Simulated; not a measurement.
# Surface bands of Ge(111)-(1x1)-Au, top site, H below

Aim: the slab bands of Ge(111)-(1x1)-Au, top site, H below, with their weight on the outer layers.

Program: an electronic-structure code. Level of theory: plane-wave DFT, LDA, built-in PAW, in the first sound run; inputs show where later runs differ. Results are calculated unless marked as measured.

**1. Set-up**

The cell holds 12 atoms: 1 H, 10 Ge and 1 Au. Cell: a = 4.002 Å, b = 4.002 Å, c = 35.948 Å, α = 90.0°, β = 90.0°, γ = 120.0°. Vacuum lies along c.

**2. Relaxation**

The structure is relaxed first, because levels and dipoles at a surface follow the positions of the outer atoms.

File input.yaml:

```yaml
crystal:
  lattice:
    - [4.00222438, 0.0, 0.0]
    - [-2.00111219, 3.46602799, 0.0]
    - [0.0, 0.0, 35.9481607254]
  atoms:
    - { symbol: H, position: [0.0, 0.0, 0.2503605141] }
    - { symbol: Ge, position: [0.0, 0.0, 0.2920872664] }
    - { symbol: Ge, position: [0.66666667, 0.33333333, 0.3148130642] }
    - { symbol: Ge, position: [0.66666667, 0.33333333, 0.3829904575] }
    - { symbol: Ge, position: [0.33333333, 0.66666667, 0.4057162553] }
    - { symbol: Ge, position: [0.33333333, 0.66666667, 0.4738936486] }
    - { symbol: Ge, position: [0.0, 0.0, 0.4966194464] }
    - { symbol: Ge, position: [0.0, 0.0, 0.5647968397] }
    - { symbol: Ge, position: [0.66666667, 0.33333333, 0.5875226375] }
    - { symbol: Ge, position: [0.66666667, 0.33333333, 0.6557000308] }
    - { symbol: Ge, position: [0.33333333, 0.66666667, 0.6784258286] }
    - { symbol: Au, position: [0.33333333, 0.66666667, 0.7496394859] }
kpoints:
  mp_grid: { grid: [12, 12, 1] }
hamiltonian:
  xc: lda
scf:
  occupations: { method: fermi_dirac, width: 0.1 }
  convergence: { dr2_threshold: 1.0e-08 }
efield:
  axis: 3
  dipole_correction: true
  ramp_position: 0.97
  ramp_width: 0.06
relax:
  f_tol: 0.01
  max_steps: 60
  constraints: [{ sites: [1, 2, 3, 4] }]
output:
  write_potential: true
  write_density: true
  volumetric_format: npy
```

Command:

```sh
$ dft run input.yaml --threads 4 --pin off --max-ram 12288MiB --backend cpu --events-out ev --progress --plain --runs-dir out
```

Numbers of over 12 decimals in the logs are rounded to 6 here.

Output:

```text
Engine: dft, x86_64-unknown-linux-gnu
Pseudopotentials: kind: paw
Pseudopotential: H, paw, valence charge 1, recommended cutoff 420 eV (normal), H.paw
Pseudopotential: Ge, paw, valence charge 14, recommended cutoff 420 eV (normal), Ge.paw
Pseudopotential: Au, paw, valence charge 19, recommended cutoff 420 eV (normal), Au.paw
Functional definition: SPW92
  exchange = slater_x
  correlation = pw_c
Crystal: 12 atoms, lattice volume = 498.666 Å³
Basis set: ecut = 420 eV, 9841 PW (Γ)
Bands: 96, of which v1, the nominal top of the filled ones, is band 80 counted from 1 (79 counted from 0)
Symmetry: 6 space group operations
Space group: P3m1 (ITA 156), of the structure as read, at distance tolerance 7.9e-5 Å
k-points: 19 of 144 (time reversal used)
Non-local potential: H, projectors of the file, l = 0: 2, l = 1: 1
Non-local potential: Ge, projectors of the file, l = 0: 2, l = 1: 2, l = 2: 3, l = 3: 1
Non-local potential: Au, projectors of the file, l = 0: 3, l = 1: 2, l = 2: 2, l = 3: 1
PAW form: soft (Blöchl's): semilocal exchange-correlation on the pseudo side does not see the compensation charge
PAW frozen core: Ge, regenerated for the run's functional, and the local potential with it (the file was generated under x = pbe(κ = 0.804, μ = 0.219515), c = pbe(β = 0.066725))
PAW frozen core: Au, regenerated for the run's functional, and the local potential with it (the file was generated under x = pbe(κ = 0.804, μ = 0.219515), c = pbe(β = 0.066725))
PAW one-centre angular grid: H, 110 points (default); XC on 64 Gauss nodes
PAW one-centre angular grid: Ge, 590 points (default); XC on 64 Gauss nodes
PAW one-centre angular grid: Au, 590 points (default); XC on 64 Gauss nodes
Initial density: superposition of atomic densities (neutral atoms: chi_scale 0, normalization atom), corrected by the library's trained network
Initial wavefunctions: pseudopotential atomic-orbital guess
Functional: x = slater, c = lda
SCF iter   1: F=—  HF=-55035.279220 eV  |F-HF|=—  |Δ(HF+E_count)|=         —  Δρ=4.23e-3  dr2=7.68e-2  ethr=1.77e-3  p=-0.034 e·Å  D=-1.25e-2 V/Å  ΔV_dip=0.45 eV  dr2_dipole=2.25e-3  V_vac-E_F(+/−)=4.83/4.38 eV  ⟨swp⟩=6.8  Hψ=6811  notcnv=0  defer=12
efield: sawtooth ramp at fractional position 0.9700 (set: `efield.ramp_position`, or a place that a band, a saddle search or an elastic batch's reference lends), width 0.0600; the density the first Hamiltonian is built on has a dipole p = -0.034 e·Å; the dipole correction subtracts the counter field D = -1.25e-2 V/Å, which shifts the + side's vacuum level by +0.45 eV against the − side's; the planar-averaged density in the ramp window peaks in size at 2.9e-5 e/Å³
preconditioner: auto → LDOS  [metal: Δε(μ)=0.107 eV  Ē_g=21.115 eV  σ=0.100 eV  W_gap=0.26  n_scr=114 (ndim 8)  ℏωp=20.5 eV  f_vac=0.458  D(μ)=0.30/eV (n_scr^D=2)  β→1.0]
SCF iter   2: F=—  HF=-55035.306806 eV  |F-HF|=—  |Δ(HF+E_count)|=   2.76e-2  Δρ=2.94e-3  dr2=2.57e-1  ethr=4.80e-5  p=-0.016 e·Å  D=-5.96e-3 V/Å  ΔV_dip=0.21 eV  dr2_dipole=4.04e-2  V_vac-E_F(+/−)=4.36/4.15 eV  ⟨swp⟩=2.8  Hψ=3927  notcnv=0  defer=65
SCF iter   3: F=—  HF=-55035.276292 eV  |F-HF|=—  |Δ(HF+E_count)|=   3.05e-2  Δρ=1.58e-3  dr2=1.13e-1  ethr=4.80e-5  p=-0.060 e·Å  D=-2.19e-2 V/Å  ΔV_dip=0.79 eV  dr2_dipole=2.72e-2  V_vac-E_F(+/−)=4.85/4.06 eV  ⟨swp⟩=2.8  Hψ=3803  notcnv=0  defer=62
SCF iter   4: F=—  HF=-55035.262197 eV  |F-HF|=—  |Δ(HF+E_count)|=   1.41e-2  Δρ=4.84e-4  dr2=2.04e-2  ethr=4.80e-5  p=-0.031 e·Å  D=-1.12e-2 V/Å  ΔV_dip=0.40 eV  dr2_dipole=2.40e-4  V_vac-E_F(+/−)=4.58/4.18 eV  ⟨swp⟩=2.0  Hψ=2234  notcnv=0  defer=28
SCF iter   5: F=—  HF=-55035.260019 eV  |F-HF|=—  |Δ(HF+E_count)|=   2.18e-3  Δρ=1.80e-4  dr2=6.23e-4  ethr=1.27e-5  p=-0.033 e·Å  D=-1.20e-2 V/Å  ΔV_dip=0.43 eV  dr2_dipole=3.87e-5  V_vac-E_F(+/−)=4.64/4.20 eV  ⟨swp⟩=2.0  Hψ=2077  notcnv=0  defer=27
SCF iter   6: F=—  HF=-55035.259898 eV  |F-HF|=—  |Δ(HF+E_count)|=   1.22e-4  Δρ=6.22e-5  dr2=8.92e-5  ethr=3.89e-7  p=-0.034 e·Å  D=-1.23e-2 V/Å  ΔV_dip=0.44 eV  dr2_dipole=9.02e-6  V_vac-E_F(+/−)=4.62/4.18 eV  ⟨swp⟩=2.5  Hψ=2738  notcnv=0  defer=27
SCF iter   7: F=—  HF=-55035.259877 eV  |F-HF|=—  |Δ(HF+E_count)|=   2.03e-5  Δρ=2.58e-5  dr2=6.57e-6  ethr=5.58e-8  p=-0.034 e·Å  D=-1.22e-2 V/Å  ΔV_dip=0.44 eV  dr2_dipole=6.17e-10  V_vac-E_F(+/−)=4.62/4.18 eV  ⟨swp⟩=2.0  Hψ=2134  notcnv=0  defer=27
SCF iter   8: F=—  HF=-55035.260087 eV  |F-HF|=—  |Δ(HF+E_count)|=   2.09e-4  Δρ=1.32e-5  dr2=1.78e-6  ethr=4.11e-9  p=-0.034 e·Å  D=-1.23e-2 V/Å  ΔV_dip=0.44 eV  dr2_dipole=2.24e-7  V_vac-E_F(+/−)=4.62/4.18 eV  ⟨swp⟩=2.1  Hψ=2252  notcnv=0  defer=32
SCF iter   9: F=—  HF=-55035.260087 eV  |F-HF|=—  |Δ(HF+E_count)|=   5.07e-8  Δρ=5.01e-6  dr2=1.11e-7  ethr=1.11e-9  p=-0.034 e·Å  D=-1.22e-2 V/Å  ΔV_dip=0.44 eV  dr2_dipole=4.98e-11  V_vac-E_F(+/−)=4.62/4.18 eV  ⟨swp⟩=2.0  Hψ=2161  notcnv=0  defer=32
SCF iter  10: F=-55035.260087 eV  HF=-55035.260087 eV  |F-HF|=1.40e-9  |Δ(HF+E_count)|=   2.94e-8  Δρ=1.52e-6  dr2=9.51e-9  ethr=6.25e-12  p=-0.034 e·Å  D=-1.23e-2 V/Å  ΔV_dip=0.44 eV  dr2_dipole=8.38e-10  V_vac-E_F(+/−)=4.62/4.18 eV  ⟨swp⟩=7.0  Hψ=11074  notcnv=0
SCF 1 converged in 10 iterations: F = -55035.260087 eV  dr2 = 9.51e-9
  greatest PAW one-centre occupation: 1.002 electrons in one spin orbital (limit 2), on the Au atom at site 11 (counted from 0), in its partial waves of l = 0
relax step   1: F+E_penalty+E_count = -55035.26008675 eV  Δ(F+E_penalty+E_count) = +0.000e0 eV  max|allowed force component| = 1.675e0 eV/Å  Δτ_max = 0.0000 Å  (10 SCF iters, accepted)
Initial density: handed on by an earlier stage of this run
Initial wavefunctions: those handed on with the density
iter 1 solved again at ethr=1.90e-4 eV; its pass at ethr=3.10e-3 eV (dr2=3.04e-1 eV) is discarded
SCF iter   1: F=—  HF=-55035.554610 eV  |F-HF|=—  |Δ(HF+E_count)|=         —  Δρ=5.15e-3  dr2=3.27e-1  ethr=1.90e-4  p=-0.034 e·Å  D=-1.23e-2 V/Å  ΔV_dip=0.44 eV  dr2_dipole=7.13e-2  V_vac-E_F(+/−)=4.59/4.15 eV  ⟨swp⟩=1.4  Hψ=5564  notcnv=0  defer=60
efield: sawtooth ramp at fractional position 0.9700 (set: `efield.ramp_position`, or a place that a band, a saddle search or an elastic batch's reference lends), width 0.0600; the density the first Hamiltonian is built on has a dipole p = -0.034 e·Å; the dipole correction subtracts the counter field D = -1.23e-2 V/Å, which shifts the + side's vacuum level by +0.44 eV against the − side's; the planar-averaged density in the ramp window peaks in size at 1.6e-5 e/Å³
[...]
SCF iter  11: F=-55035.528912 eV  HF=-55035.528912 eV  |F-HF|=2.95e-9  |Δ(HF+E_count)|=   1.69e-9  Δρ=9.27e-7  dr2=7.82e-9  ethr=6.25e-12  p=0.001 e·Å  D=2.52e-4 V/Å  ΔV_dip=-0.01 eV  dr2_dipole=4.87e-11  V_vac-E_F(+/−)=4.29/4.30 eV  ⟨swp⟩=7.2  Hψ=10857  notcnv=0
SCF 3 converged in 11 iterations: F = -55035.528912 eV  dr2 = 7.82e-9
relax step   3: F+E_penalty+E_count = -55035.52891202 eV  Δ(F+E_penalty+E_count) = -1.988e-2 eV  max|allowed force component| = 1.708e-1 eV/Å  Δτ_max = 0.1870 Å  (11 SCF iters, accepted)
[...]
relax step   4: F+E_penalty+E_count = -55035.53054378 eV  Δ(F+E_penalty+E_count) = -1.632e-3 eV  max|allowed force component| = 3.133e-2 eV/Å  Δτ_max = 0.0152 Å  (8 SCF iters, accepted)
SCF iter   1: F=—  HF=-55035.530438 eV  |F-HF|=—  |Δ(HF+E_count)|=         —  Δρ=1.03e-4  dr2=5.49e-5  ethr=3.78e-7  p=-0.000 e·Å  D=-1.39e-4 V/Å  ΔV_dip=0.00 eV  dr2_dipole=4.48e-6  V_vac-E_F(+/−)=4.30/4.30 eV  ⟨swp⟩=2.1  Hψ=2780  notcnv=0  defer=60
efield: sawtooth ramp at fractional position 0.9700 (set: `efield.ramp_position`, or a place that a band, a saddle search or an elastic batch's reference lends), width 0.0600; the density the first Hamiltonian is built on has a dipole p = -0.000 e·Å; the dipole correction subtracts the counter field D = -1.39e-4 V/Å, which shifts the + side's vacuum level by +0.00 eV against the − side's; the planar-averaged density in the ramp window peaks in size at 9.0e-6 e/Å³
preconditioner: auto → LDOS  [metal: Δε(μ)=0.154 eV  Ē_g=21.192 eV  σ=0.100 eV  W_gap=0.35  n_scr=114 (ndim 8)  ℏωp=20.5 eV  f_vac=0.465  D(μ)=0.23/eV (n_scr^D=2)  β→1.0]
SCF iter   2: F=—  HF=-55035.530508 eV  |F-HF|=—  |Δ(HF+E_count)|=   6.93e-5  Δρ=8.79e-5  dr2=8.70e-4  ethr=3.43e-8  p=-0.002 e·Å  D=-6.64e-4 V/Å  ΔV_dip=0.02 eV  dr2_dipole=1.50e-4  V_vac-E_F(+/−)=4.32/4.30 eV  ⟨swp⟩=2.3  Hψ=3410  notcnv=0  defer=60
SCF iter   3: F=—  HF=-55035.530464 eV  |F-HF|=—  |Δ(HF+E_count)|=   4.31e-5  Δρ=4.84e-5  dr2=2.33e-4  ethr=3.43e-8  p=0.000 e·Å  D=1.39e-4 V/Å  ΔV_dip=-0.01 eV  dr2_dipole=3.78e-5  V_vac-E_F(+/−)=4.29/4.30 eV  ⟨swp⟩=2.5  Hψ=3042  notcnv=0  defer=60
SCF iter   4: F=—  HF=-55035.530437 eV  |F-HF|=—  |Δ(HF+E_count)|=   2.76e-5  Δρ=1.77e-5  dr2=2.64e-5  ethr=3.43e-8  p=-0.001 e·Å  D=-1.90e-4 V/Å  ΔV_dip=0.01 eV  dr2_dipole=2.03e-7  V_vac-E_F(+/−)=4.30/4.30 eV  ⟨swp⟩=2.0  Hψ=2095  notcnv=0  defer=60
SCF iter   5: F=—  HF=-55035.530429 eV  |F-HF|=—  |Δ(HF+E_count)|=   7.34e-6  Δρ=4.18e-6  dr2=7.34e-7  ethr=1.65e-8  p=-0.000 e·Å  D=-1.56e-4 V/Å  ΔV_dip=0.01 eV  dr2_dipole=2.21e-7  V_vac-E_F(+/−)=4.30/4.30 eV  ⟨swp⟩=1.9  Hψ=1885  notcnv=0  defer=60
SCF iter   6: F=—  HF=-55035.530628 eV  |F-HF|=—  |Δ(HF+E_count)|=   1.98e-4  Δρ=1.36e-6  dr2=5.25e-8  ethr=4.59e-10  p=-0.000 e·Å  D=-1.78e-4 V/Å  ΔV_dip=0.01 eV  dr2_dipole=2.41e-9  V_vac-E_F(+/−)=4.30/4.30 eV  ⟨swp⟩=2.0  Hψ=2140  notcnv=0  defer=60
SCF iter   7: F=-55035.530628 eV  HF=-55035.530628 eV  |F-HF|=3.14e-9  |Δ(HF+E_count)|=   5.68e-9  Δρ=6.57e-7  dr2=3.95e-9  ethr=6.25e-12  p=-0.000 e·Å  D=-1.71e-4 V/Å  ΔV_dip=0.01 eV  dr2_dipole=1.66e-10  V_vac-E_F(+/−)=4.30/4.30 eV  ⟨swp⟩=6.8  Hψ=10705  notcnv=0
SCF 5 converged in 7 iterations: F = -55035.530628 eV  dr2 = 3.95e-9
relax step   5: F+E_penalty+E_count = -55035.53062794 eV  Δ(F+E_penalty+E_count) = -8.417e-5 eV  max|allowed force component| = 4.566e-4 eV/Å  Δτ_max = 0.0030 Å  (7 SCF iters, accepted)
NSCF: frozen V_eff on 19 k-points
the band table was solved once a step of the walk had ended and its energy, with any forces and stress, was formed, with the checks that follow a solve (8136 applications of the Hamiltonian). They found nothing against the state; the energy, forces and stress were not computed again (output.eigenvalues in the input reference)
WARN: The output density's exchange-correlation potential varies sharply where the density is thin. Do not read a vacuum level from v_tot or v_xc, or from such a field of the output density. On a cell that repeats whose density bears no net charge and no dipole along the vacuum's axis use v_es (v_loc + v_h of the components); under efield.dipole_correction with no amplitude use v_es + v_field, which holds any externa [...]
SCF converged after 7 iterations
Free energy (F): -55035.530628 eV
Harris-Foulkes:  -55035.530628 eV  (|F-HF|=3.14e-9)
Internal energy: -55035.521689 eV  (E = F + TS)
E sigma→0 (E₀):  -55035.526159 eV
Entropy (-TS):   -0.008939 eV (-0.745 meV/atom)
Fermi energy:    2.226586 eV
Dipole field:    D = -0.000182 V/Å  (p = -0.000501 e·Å, saw-weighted, corrected)
Work function:   Φ+ = 4.3039 eV   Φ− = 4.2973 eV
Levels:          The Fermi level and band energies are counted from a zero that moves with the ramp; work functions are not
--- Per-component energies (eV) ---
  E_band       = -2934.007857
  E_kinetic    = 1738.933577
  E_local      = -267837.222778  (includes V_loc(G=0)·N_el)
  E_nonlocal   = 4300.338937
  E_hartree    = 131670.526205
  E_xc         = -985.292795
  E_vxc        = -934.828293  (∫ρ·V_xc dr)
  E_paw        = -28839.314012  (= ΣΔE_a)
  E_vpaw       = -3542.292307  (= ΣTr[D̂ρ^β])
  E_aug_tail   = 0.003244  (compensation charges beyond the density's cutoff)
  E_efield     = 0.000000  (sawtooth field / dipole correction)
  E_vefield    = 0.013625  (∫n·V_field dr)
  E_ewald      = 104896.899953
  E_core_change = 19.605980  (= ΣΔE_core)
  E_smearing   = -0.008939  (= −TS)
  E_closure    = -0.000000  (closes the sum)
  Σ components = -55035.530628   (vs F -55035.530628, Δ=0.00e0)
--- Forces (eV/Å), atoms counted from 1 ---
  atom   1  H      0.00000000    -0.00000000     0.00005121
  atom   2  Ge     0.00000000     0.00000000     0.38385575
  atom   3  Ge     0.00000000    -0.00000000    -0.15070773
  atom   4  Ge     0.00000000     0.00000000    -0.10405712
  atom   5  Ge     0.00000000    -0.00000000    -0.13249895
  atom   6  Ge     0.00000000     0.00000000     0.00002092
  atom   7  Ge     0.00000000    -0.00000000     0.00027523
  atom   8  Ge    -0.00000000     0.00000000     0.00039367
  atom   9  Ge     0.00000000    -0.00000000    -0.00034528
  atom  10  Ge     0.00000000     0.00000000     0.00045661
  atom  11  Ge    -0.00000000    -0.00000000     0.00004683
  atom  12  Au     0.00000000    -0.00000000     0.00029750
  max |Σ_I F_I| component: 2.21e-3 eV/Å
--- Band table (eV; the first three rows and the last of 19) ---
  k-point 0: bands = [... 76 lower, 1.8368, 1.8368, 2.1065, 2.1065, 2.2608, 2.2789, 2.5084, 2.7825, ... 12 higher]
  k-point 1: bands = [... 76 lower, 1.2953, 1.4881, 1.7058, 1.9845, 2.8724, 3.0384, 3.2685, 3.5228, ... 12 higher]
  k-point 2: bands = [... 76 lower, 0.9455, 1.2402, 1.3802, 1.6724, 2.8867, 3.6960, 3.7383, 3.8770, ... 12 higher]
  k-point 18: bands = [... 76 lower, -0.3824, -0.2118, 0.0452, 0.9759, 3.7370, 4.0094, 4.0283, 4.3596, ... 12 higher]
--- Relaxed structure (5 steps of the walk, 5 accepted, 0 SCFs on fresh bases) ---
  F+E_penalty+E_count = -55035.53062794 eV   max|allowed force component| = 4.566e-4 eV/Å
  atoms:
    - { symbol: H, position: [-1.1408271008676616e-18, -5.111116185165321e-19, 0.249029] }
    - { symbol: Ge, position: [0.0, 0.0, 0.2920872664] }
    - { symbol: Ge, position: [0.666667, 0.333333, 0.3148130642] }
    - { symbol: Ge, position: [0.666667, 0.333333, 0.3829904575] }
    - { symbol: Ge, position: [0.333333, 0.666667, 0.4057162553] }
    - { symbol: Ge, position: [0.333333, 0.666667, 0.473367] }
    - { symbol: Ge, position: [-8.574344712520598e-19, -3.8414648463399786e-19, 0.495619] }
    - { symbol: Ge, position: [-1.2279042074632817e-18, -5.501237710626754e-19, 0.563364] }
    - { symbol: Ge, position: [0.666667, 0.333333, 0.585674] }
    - { symbol: Ge, position: [0.666667, 0.333333, 0.653739] }
    - { symbol: Ge, position: [0.333333, 0.666667, 0.674565] }
    - { symbol: Au, position: [0.333333, 0.666667, 0.739366] }
```

Elapsed: 80 s, on 4 threads of Intel Xeon Platinum 8375C at 2.90GHz (Ice Lake), shared host; peak memory 1.6 GiB.

Step by step:

```csv
step,energy less that of the first step (eV),largest force component (eV/Å)
1,0.0000,1.6747
2,-0.2489,0.3619
3,-0.2688,0.1708
4,-0.2705,0.0313
5,-0.2705,0.0005
```

The run keeps the 6 symmetry operations that it works with, so distortions that break them were not tested.

The atoms that moved most (Å):

```csv
atom,dx,dy,dz,length
Au12,0.000,0.000,-0.369,0.369
Ge11,0.000,0.000,-0.139,0.139
Ge10,0.000,0.000,-0.070,0.070
Ge9,0.000,0.000,-0.066,0.066
Ge8,0.000,0.000,-0.052,0.052
H1,0.000,0.000,-0.048,0.048
Ge7,0.000,0.000,-0.036,0.036
Ge6,0.000,0.000,-0.019,0.019
```

This step gave:

```yaml
energy_at_zero_smearing: -55035.5262 eV
```

The relaxation took 5 steps and lowered the energy by 0.27 eV; the largest force on the free atoms ends at 4.6e-4 eV/Å.

The gap is 0.15 eV.

(Part 1 of 3 ends here.)

[Logs are printed without paths, hosts, clocks, repeated set-up lines and the standing remarks that a program may print on its own settings, such as how far it seeks lower states.]

[Hosts, paths, dates, database ids (printed as entryN), source tags and the programs' standing remarks are cut or masked in the printed files.]

[Maps of the electrostatic potential energy from the program leave out the sawtooth potential of an applied field or a dipole correction, so their vacuum need not be flat; planar profiles and work functions include it.]
